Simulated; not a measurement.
# (AlN)3(SiC)1 [0001] superlattice, started as wurtzite: phonons and vibrational spectra, part 2 of 2

Task: relax (AlN)3(SiC)1 [0001] superlattice, started as wurtzite, then find its harmonic phonons.

DFT PBE, scalar-relativistic, plane waves, PAW.

So far. Step 4 (Relaxing to small forces for the phonons): The largest force component left is 0.38 meV/Å and the pressure is 0.003 GPa, within the tolerances set. The cell now holds 10.76 Å³/atom. The relaxed cell has a = 3.144, c = 10.060 Å (conventional setting).

The structure was built from a prototype and need not be the compound's stable phase.

## 5. Modes at Γ

The zone centre is the only wavevector solved here; it holds the modes that light can see, as far as symmetry allows. The response to a homogeneous field gives the Born charges and the dielectric tensor.

Contents of input.yaml:

```yaml
crystal:
  lattice:
    - [3.1436117243, 0.0, 0.0]
    - [-1.5718058621, 2.7224476129, 0.0]
    - [0.0, 0.0, 10.0603509923]
  atoms:
    - { symbol: Al, position: [0.3333333333, 0.6666666667, -0.0015207932] }
    - { symbol: Al, position: [0.6666666667, 0.3333333333, 0.2447516055] }
    - { symbol: Al, position: [0.3333333333, 0.6666666667, 0.4901601022] }
    - { symbol: C, position: [0.6666666667, 0.3333333333, 0.9339996743] }
    - { symbol: "N", position: [0.3333333333, 0.6666666667, 0.1940469171] }
    - { symbol: "N", position: [0.6666666667, 0.3333333333, 0.4398353994] }
    - { symbol: "N", position: [0.3333333333, 0.6666666667, 0.6870855297] }
    - { symbol: Si, position: [0.6666666667, 0.3333333333, 0.7616415651] }
kpoints:
  mp_grid: { grid: [12, 12, 4] }
hamiltonian:
  xc: pbe
scf:
  occupations: { method: fixed }
output:
  eigenvalues: true
phonons:
  method: dfpt
  dielectric: true
  rigid_motions: translations
```

Started as:

```sh
$ dft run input.yaml --threads 8 --pin off --max-ram 14336MiB --backend cpu --events-out ev --progress --plain --runs-dir out
```

Numbers of over 12 decimals in the logs are rounded to 6 here.

What it wrote:

```text
[...]
Crystal: 8 atoms, lattice volume = 86.100 Å³
Basis set: ecut = 420 eV, 1665 PW (Γ), exchange–correlation on 48×48×144 points (8 copies of the dense FFT grid, shifted against one another)
Bands: 24, of which v1, the nominal top of the filled ones, is band 16 counted from 1 (15 counted from 0)
Symmetry: 6 space group operations
k-points: 164 of 576 (irreducible under 2 space group operations, time reversal used)
[...]
SCF iter   1: F=—  HF=-3657.964061 eV  |F-HF|=—  |Δ(HF+E_count)|=         —  Δρ=6.86e-3  dr2=2.38e-1  ethr=1.77e-3  ⟨swp⟩=4.6  Hψ=17818  notcnv=0  defer=915
[...]
SCF iter  12: F=-3657.911311 eV  HF=-3657.911311 eV  |F-HF|=1.68e-11  |Δ(HF+E_count)|=  8.00e-11  Δρ=2.16e-7  dr2=2.39e-11  ethr=1.00e-12  ⟨swp⟩=13.1  Hψ=25507  notcnv=0
SCF 1 converged in 12 iterations: F = -3657.911311 eV  dr2 = 2.39e-11
[...]
NSCF: frozen V_eff on 28 k-points
DFPT response loops at Γ: preconditioner auto → Resta (q_TF=auto, 2.313 Å⁻¹)  ε∞=13.1 (no band partly filled); β = 1.00, the filter's whole step (`scf.mixing.beta` (0.50) is not read by the response loops at its default; to damp them type it under 1.00, their step now; it binds the ground state too); Broyden in place of MSR1
── the response to a field inside a basis, on 14×14×4 k-points: an SCF that follows is theirs, and a resumed run solves both again ──
Bands: 17, of which v1, the nominal top of the filled ones, is band 16 counted from 1 (15 counted from 0)
k-points: 210 of 784 (irreducible under 2 space group operations, time reversal used)
[...]
Eigensolver: Dense (210 Hₖ)
SCF iter   1: F=—  HF=-3657.899849 eV  |F-HF|=—  |Δ(HF+E_count)|=         —  Δρ=2.42e-4  dr2=1.14e-5  ethr=1.00e-1
[...]
SCF iter   5: F=-3657.899858 eV  HF=-3657.899858 eV  |F-HF|=2.82e-8  |Δ(HF+E_count)|=   2.97e-7  Δρ=5.85e-6  dr2=4.40e-8  ethr=5.94e-9
SCF 1 converged in 5 iterations: F = -3657.899858 eV  dr2 = 4.40e-8
[...]
SCF converged after 12 iterations
Free energy (F): -3657.911311 eV
[...]
Internal energy: -3657.911311 eV  (E = F + TS)
E sigma→0 (E₀):  -3657.911311 eV
Fermi energy:    9.399845 eV
[...]
--- Band table (eV; the first three rows and the last of 164) ---
  k-point 0: bands = [... 12 lower, 6.6886, 7.2999, 9.3998, 9.3998, 9.7510, 12.1404, 13.4831, 14.8198, ... 4 higher]
  k-point 1: bands = [... 12 lower, 6.6893, 6.9160, 9.3998, 9.3998, 9.9035, 12.1618, 13.3967, 14.8163, ... 4 higher]
  k-point 2: bands = [... 12 lower, 6.6902, 6.6902, 9.3998, 9.3998, 10.0392, 12.1866, 13.3088, 14.8128, ... 4 higher]
  k-point 163: bands = [... 12 lower, 5.0709, 6.1534, 6.5539, 6.9474, 12.2093, 13.1574, 13.5864, 14.0653, ... 4 higher]
--- Phonons (Γ-DFPT): 16 representative perturbations + reference, on 164 of 576 k-points (Σ response iterations 49) ---
  k mesh reduced under 2 symmetry operations, with k and −k counted as one. Each operation leaves every solved perturbation unchanged. A smaller set is not considered because the run solves the response to a homogeneous field
  ASR residual: 1.449e-3 → 0.000e0 eV/Å²; symmetrization residual: 6.774e-5 eV/Å²
  ASR residual per site (eV/Å²): 1.33e-3 1.45e-3 1.16e-3 1.70e-4 2.31e-4 1.96e-4 4.30e-4 2.92e-5
  Γ frequencies (cm⁻¹): 0.00 0.00 0.00 165.49 165.49 177.64 177.64 236.76 236.76 312.54 350.49 407.85 407.85 506.63 578.15 679.18 679.18 686.32 686.32 693.94 729.83 729.83 765.12 1025.00
  ε∞ (high-frequency dielectric tensor):
        5.462501    -0.000000     0.000000
       -0.000000     5.462501    -0.000000
        0.000000    -0.000000     5.621599
  ε⁰ (static dielectric tensor: ions relaxed, cell fixed):
       11.029547    -0.000000     0.000000
       -0.000000    11.029547    -0.000000
        0.000000    -0.000000    11.762670
  ε⁰ − ε∞ (ionic part):
        5.567046    -0.000000    -0.000000
       -0.000000     5.567046    -0.000000
       -0.000000    -0.000000     6.141071
  softest optical mode at Γ: 165.49 cm⁻¹; the repairs (sum rule, projections) moved no ω² at Γ by more than (7.17 cm⁻¹)²
  Born effective charges Z* (e; rows j = field, columns β = displacement):
    site 0:
         2.41875   -0.00000    0.00000
        -0.00000    2.41875   -0.00000
         0.00000   -0.00000    2.37172
    site 1:
         2.50986   -0.00000    0.00000
        -0.00000    2.50986   -0.00000
         0.00000   -0.00000    3.06365
    site 2:
         2.50863   -0.00000    0.00000
        -0.00000    2.50863   -0.00000
         0.00000   -0.00000    3.23099
    site 3:
        -2.74448    0.00000   -0.00000
         0.00000   -2.74448    0.00000
        -0.00000    0.00000   -2.39561
    site 4:
        -2.52864    0.00000   -0.00000
         0.00000   -2.52864    0.00000
        -0.00000    0.00000   -3.06741
    site 5:
        -2.51094    0.00000   -0.00000
         0.00000   -2.51094    0.00000
        -0.00000    0.00000   -3.13875
    site 6:
        -2.78251    0.00000   -0.00000
         0.00000   -2.78251    0.00000
        -0.00000    0.00000   -2.67482
    site 7:
         3.12933   -0.00000    0.00000
        -0.00000    3.12933   -0.00000
         0.00000   -0.00000    2.61022
  Z* charge neutrality: 4.611e-3 e pre-enforcement
  solved inside a basis spanned on kpoints, on 14×14×4 k-points, its susceptibility summed on 22×22×6: ε∞ is read to err by 3.2e-2, Z* by 3.5e-2 e (field_mesh: kpoints solves on kpoints); Z* is corrected for what the basis lacks
  optical modes at Γ without the LO–TO term, one row a degenerate level:
      ω (cm⁻¹)  modes    IR ((D/Å)²/amu)
        165.49      2             0.3036
        177.64      2             0.0165
        236.76      2             0.3472
        312.54      1             0.2610
        350.49      1             0.0690
        407.85      2            35.9521
        506.63      1            23.1399
[...]
optical modes at Γ + LO–TO along q̂ = [1.0000, 0.0000, 0.0000]:
      ω (cm⁻¹)  modes    IR ((D/Å)²/amu)
[...]
optical modes at Γ + LO–TO along q̂ = [0.0000, 1.0000, 0.0000]:
      ω (cm⁻¹)  modes    IR ((D/Å)²/amu)
[...]
optical modes at Γ + LO–TO along q̂ = [0.0000, 0.0000, 1.0000]:
      ω (cm⁻¹)  modes    IR ((D/Å)²/amu)
[...]
236.76      2             0.3472
        313.24      1             0.0384
        350.64      1             0.0090
        407.85      2            35.9521
        527.08      1             0.7691
        679.18      2             3.3697
        686.32      2            53.5014
        692.56      1             0.4992
        729.83      2            50.4105
        762.68      1             7.1026
        780.11      1            48.5346
       1058.83      1            24.9373
```

Run time: 2.3 min. Hardware: 8 threads of Arm Neoverse V2, shared host; peak memory 2 GiB; 17 min of CPU time.

Reading the cycles: dr2 is the Hartree energy of the density residual (eV), the measure of convergence; HF is the Harris–Foulkes estimate of the energy, which meets the free energy F at convergence.

Numbers from this step:

```
sum-rule residual before enforcement                    : 0.001449 eV/Å²
miss of the charge sum rule                             : 0.004611 e
estimated error of the dielectric tensor                : 0.03210
estimated error of the Born charges                     : 0.03498 e
point group                                             : 3m
highest optical mode at the zone centre (no LO-TO term) : 1025 cm⁻¹
lowest optical zone-centre mode                         : 165.5 cm⁻¹
mean high-frequency dielectric constant                 : 5.516
largest Born charge (third of the trace)                : 2.956 e
mean static dielectric constant                         : 11.27
top of the zone-centre spectrum with the field          : 1059 cm⁻¹
```

Without the LO-TO term. Patterns of degenerate modes are one choice out of their space. The modes at Γ (shares of kinetic energy by element, %):

| mode | frequency (cm⁻¹) | symmetry | Al % | C % | N % | Si % |
| --- | --- | --- | --- | --- | --- | --- |
| 1 | 0.0 | acoustic | 50 | 7 | 26 | 17 |
| 2 | 0.0 | acoustic | 50 | 7 | 26 | 17 |
| 3 | 0.0 | acoustic | 50 | 7 | 26 | 17 |
| 4 | 165.5 | E | 54 | 10 | 18 | 19 |
| 5 | 165.5 | E | 54 | 10 | 18 | 19 |
| 6 | 177.6 | E | 46 | 5 | 29 | 20 |
| 7 | 177.6 | E | 46 | 5 | 29 | 20 |
| 8 | 236.8 | E | 57 | 8 | 20 | 16 |
| 9 | 236.8 | E | 57 | 8 | 20 | 16 |
| 10 | 312.5 | A1 | 48 | 11 | 17 | 25 |
| 11 | 350.5 | A1 | 73 | 0 | 25 | 2 |
| 12 | 407.9 | E | 1 | 0 | 71 | 27 |
| 13 | 407.9 | E | 1 | 0 | 71 | 27 |
| 14 | 506.6 | A1 | 69 | 2 | 19 | 10 |
| 15 | 578.1 | A1 | 32 | 0 | 55 | 13 |
| 16 | 679.2 | E | 31 | 0 | 69 | 0 |
| 17 | 679.2 | E | 31 | 0 | 69 | 0 |
| 18 | 686.3 | E | 33 | 0 | 67 | 0 |
| 19 | 686.3 | E | 33 | 0 | 67 | 0 |
| 20 | 693.9 | A1 | 8 | 3 | 87 | 1 |
| 21 | 729.8 | E | 30 | 70 | 1 | 0 |
| 22 | 729.8 | E | 30 | 70 | 1 | 0 |
| 23 | 765.1 | A1 | 18 | 6 | 68 | 8 |
| 24 | 1025.0 | A1 | 2 | 70 | 3 | 25 |

Displacements in mode 5 (165.5 cm⁻¹), the largest set to 1:
```
Al1 -0.01 -0.94  0.00
Al2  0.01  0.70  0.00
Al3  0.01  1.00  0.00
C4  -0.01 -0.98  0.00
N5   0.01  0.59  0.00
N6   0.01  1.00  0.00
N7  -0.01 -0.43  0.00
Si8 -0.01 -0.89  0.00
```

Displacements in mode 24 (1025.0 cm⁻¹), the largest set to 1:
```
Al1  0.00  0.00 -0.08
Al2  0.00  0.00  0.07
Al3  0.00  0.00  0.05
C4   0.00  0.00  1.00
N5   0.00  0.00 -0.11
N6   0.00  0.00 -0.13
N7   0.00  0.00  0.09
Si8  0.00  0.00 -0.39
```

Optical modes at the zone centre, without and with the macroscopic field of the longitudinal modes; each column is sorted by frequency, so a row need not hold one and the same mode. Modes with and without the field, by row:

```csv
rank among optical modes,no field (cm⁻¹),"q along (1, 0, 0) (cm⁻¹)","q along (0, 0, 1) (cm⁻¹)"
1,165.5,165.5,165.5
2,165.5,166.4,165.5
3,177.6,177.6,177.6
4,177.6,177.7,177.6
5,236.8,236.8,236.8
6,236.8,237.5,236.8
7,312.5,312.5,313.2
8,350.5,350.5,350.6
9,407.9,407.9,407.9
10,407.9,458.9,407.9
11,506.6,506.6,527.1
12,578.1,578.1,679.2
13,679.2,679.2,679.2
14,679.2,679.5,686.3
15,686.3,686.3,686.3
16,686.3,693.9,692.6
17,693.9,707.5,729.8
18,729.8,729.8,729.8
19,729.8,765.1,762.7
20,765.1,885.5,780.1
21,1025,1025,1059
```

Born charge (rows field, columns displacement) (e), principal values of the symmetric part by kind of site:

```csv
atom,atoms with these values,low,middle,high,mean
Al1,1,2.37,2.42,2.42,2.40
Al2,1,2.51,2.51,3.06,2.69
Al3,1,2.51,2.51,3.23,2.75
C4,1,-2.74,-2.74,-2.40,-2.63
N5,1,-3.07,-2.53,-2.53,-2.71
N6,1,-3.14,-2.51,-2.51,-2.72
N7,1,-2.78,-2.78,-2.67,-2.75
Si8,1,2.61,3.13,3.13,2.96
```

In full for N5:

```
-2.53  0.00  0.00
 0.00 -2.53  0.00
 0.00  0.00 -3.07
```

High-frequency dielectric tensor:

```
5.46 0.00 0.00
0.00 5.46 0.00
0.00 0.00 5.62
```

Static dielectric tensor (ions relaxed, fixed cell):

```
11.03  0.00  0.00
 0.00 11.03  0.00
 0.00  0.00 11.76
```

Transverse modes. Infrared lines, with heights relative to the strongest:

| position (cm⁻¹) | label | relative intensity |
| --- | --- | --- |
| 166 | E | 0.6 |
| 178 | E | 0.0 |
| 237 | E | 0.6 |
| 312 | A1 | 0.5 |
| 350 | A1 | 0.1 |
| 408 | E | 67 |
| 507 | A1 | 43 |
| 578 | A1 | 90 |
| 679 | E | 6.3 |
| 686 | E | 100 |
| 694 | A1 | 0.7 |
| 730 | E | 94 |
| 765 | A1 | 0.2 |
| 1025 | A1 | 18 |

Before it was imposed, the acoustic sum rule was missed by 0.0014 eV/Å² and the charge sum rule by 0.0046 e. Small misses are needed for a sound result but don't prove that mesh and cutoff are converged. The lowest optical mode is real, 165 cm⁻¹.

## 6. Another isotope, element C, natural mass 12.011 amu

An isotope changes the mass and not the force constants, so no new electronic calculation is needed; the shifts show which modes move this element.

The same force constants with the mass of C changed from 12.011 to 13.003 u (phonopy, no LO-TO term). Both lists are sorted by frequency; levels can cross, so a row need not hold one and the same mode. Modes under 3 cm⁻¹ are left out. Isotope shifts, by row:

```csv
q,rank,natural mass (cm⁻¹),changed mass (cm⁻¹)
0 0 0,4,165.5,164.8
0 0 0,5,165.5,164.8
0 0 0,6,177.6,177.3
0 0 0,7,177.6,177.3
0 0 0,8,236.8,236
0 0 0,9,236.8,236
0 0 0,10,312.5,311.1
0 0 0,11,350.5,350.5
0 0 0,12,407.9,407.9
0 0 0,13,407.9,407.9
0 0 0,14,506.6,506.2
0 0 0,15,578.1,578.1
0 0 0,16,679.2,679
0 0 0,17,679.2,679
0 0 0,18,686.3,686.2
0 0 0,19,686.3,686.2
0 0 0,20,693.9,692.9
0 0 0,21,729.8,710.3
0 0 0,22,729.8,710.3
0 0 0,23,765.1,763.1
0 0 0,24,1025,997.6
```

A mode of this element alone would shift by -3.89 %. The highest zone-centre frequency without the field goes from 1025.0 to 997.6 cm⁻¹ (-2.7 %). The product of the frequency ratios over all optical modes at Γ is 0.896; the product rule, (m/m′)^(3k/2) (M′/M)^(3/2) with k = 1 such atoms and M the mass of the cell, gives 0.896.

## 7. Another isotope, element N, natural mass 14.007 amu

The same for N, from 14.01 to 15.00 u.

The same force constants with the mass of N changed from 14.007 to 15.000 u (phonopy, no LO-TO term). Both lists are sorted by frequency; levels can cross, so a row need not hold one and the same mode. Modes under 3 cm⁻¹ are left out. Isotope shifts, by row:

| q | rank | natural mass (cm⁻¹) | changed mass (cm⁻¹) |
| --- | --- | --- | --- |
| 0 0 0 | 4 | 165.5 | 164.4 |
| 0 0 0 | 5 | 165.5 | 164.4 |
| 0 0 0 | 6 | 177.6 | 175.8 |
| 0 0 0 | 7 | 177.6 | 175.8 |
| 0 0 0 | 8 | 236.8 | 235.1 |
| 0 0 0 | 9 | 236.8 | 235.1 |
| 0 0 0 | 10 | 312.5 | 310.7 |
| 0 0 0 | 11 | 350.5 | 347.3 |
| 0 0 0 | 12 | 407.9 | 398.2 |
| 0 0 0 | 13 | 407.9 | 398.2 |
| 0 0 0 | 14 | 506.6 | 502.9 |
| 0 0 0 | 15 | 578.1 | 568 |
| 0 0 0 | 16 | 679.2 | 663.5 |
| 0 0 0 | 17 | 679.2 | 663.5 |
| 0 0 0 | 18 | 686.3 | 671 |
| 0 0 0 | 19 | 686.3 | 671 |
| 0 0 0 | 20 | 693.9 | 673.6 |
| 0 0 0 | 21 | 729.8 | 729.7 |
| 0 0 0 | 22 | 729.8 | 729.7 |
| 0 0 0 | 23 | 765.1 | 747.9 |
| 0 0 0 | 24 | 1025 | 1024 |

A mode of this element alone would shift by -3.37 %. The highest zone-centre frequency without the field goes from 1025.0 to 1024.0 cm⁻¹ (-0.1 %). The product of the frequency ratios over all optical modes at Γ is 0.755; the product rule, (m/m′)^(3k/2) (M′/M)^(3/2) with k = 3 such atoms and M the mass of the cell, gives 0.755.

## 8. Another isotope, element Si, natural mass 28.085 amu

The same for Si, from 28.09 to 29.97 u.

A mode of this element alone would shift by -3.20 %. The highest zone-centre frequency without the field goes from 1025.0 to 1017.1 cm⁻¹ (-0.8 %). The product of the frequency ratios over all optical modes at Γ is 0.923; the product rule, (m/m′)^(3k/2) (M′/M)^(3/2) with k = 1 such atoms and M the mass of the cell, gives 0.923.

## 9. Results

- space group after relaxation (within 0.01 Å): P3m1
- volume per atom: 10.8 Å³
- gap on the k-mesh: 0.351 eV
- highest optical mode at the zone centre (no LO-TO term): 1025 cm⁻¹
- top of the zone-centre spectrum with the field: 1059 cm⁻¹
- lowest optical zone-centre mode: 165 cm⁻¹
- mean high-frequency dielectric constant: 5.52
- mean static dielectric constant: 11.3
- largest Born charge (third of the trace): 2.96 e
- imaginary modes at Γ (the only wavevector solved): none

In words: The structure is stable against zone-centre distortions, since no mode there is imaginary; runs at other wavevectors are not part of this account. Without the field, the optical modes at Γ span 165 to 1025 cm⁻¹. The dispersion is not part of this account. The highest mode in this list at Γ, 1025.0 cm⁻¹, has its largest share on C (70 % of the kinetic energy). With the macroscopic field of the longitudinal modes the top of the zone-centre spectrum lies at 1059 cm⁻¹, against 1025 cm⁻¹ without it. Lattice motion raises the mean dielectric constant from 5.516 to 11.27. The strongest infrared line is at 686 cm⁻¹. The starting cell was built on a prototype and not taken from a measurement, so the phase need not exist. These are harmonic frequencies at zero temperature: anharmonic shifts, linewidths and thermal expansion are left out.

[Logs are printed without paths, hosts, clocks, repeated set-up lines and the standing remarks that a program may print on its own settings, such as how far it seeks lower states.]

[Hosts, paths, dates, database ids (printed as entryN), source tags and the programs' standing remarks are cut or masked in the printed files.]
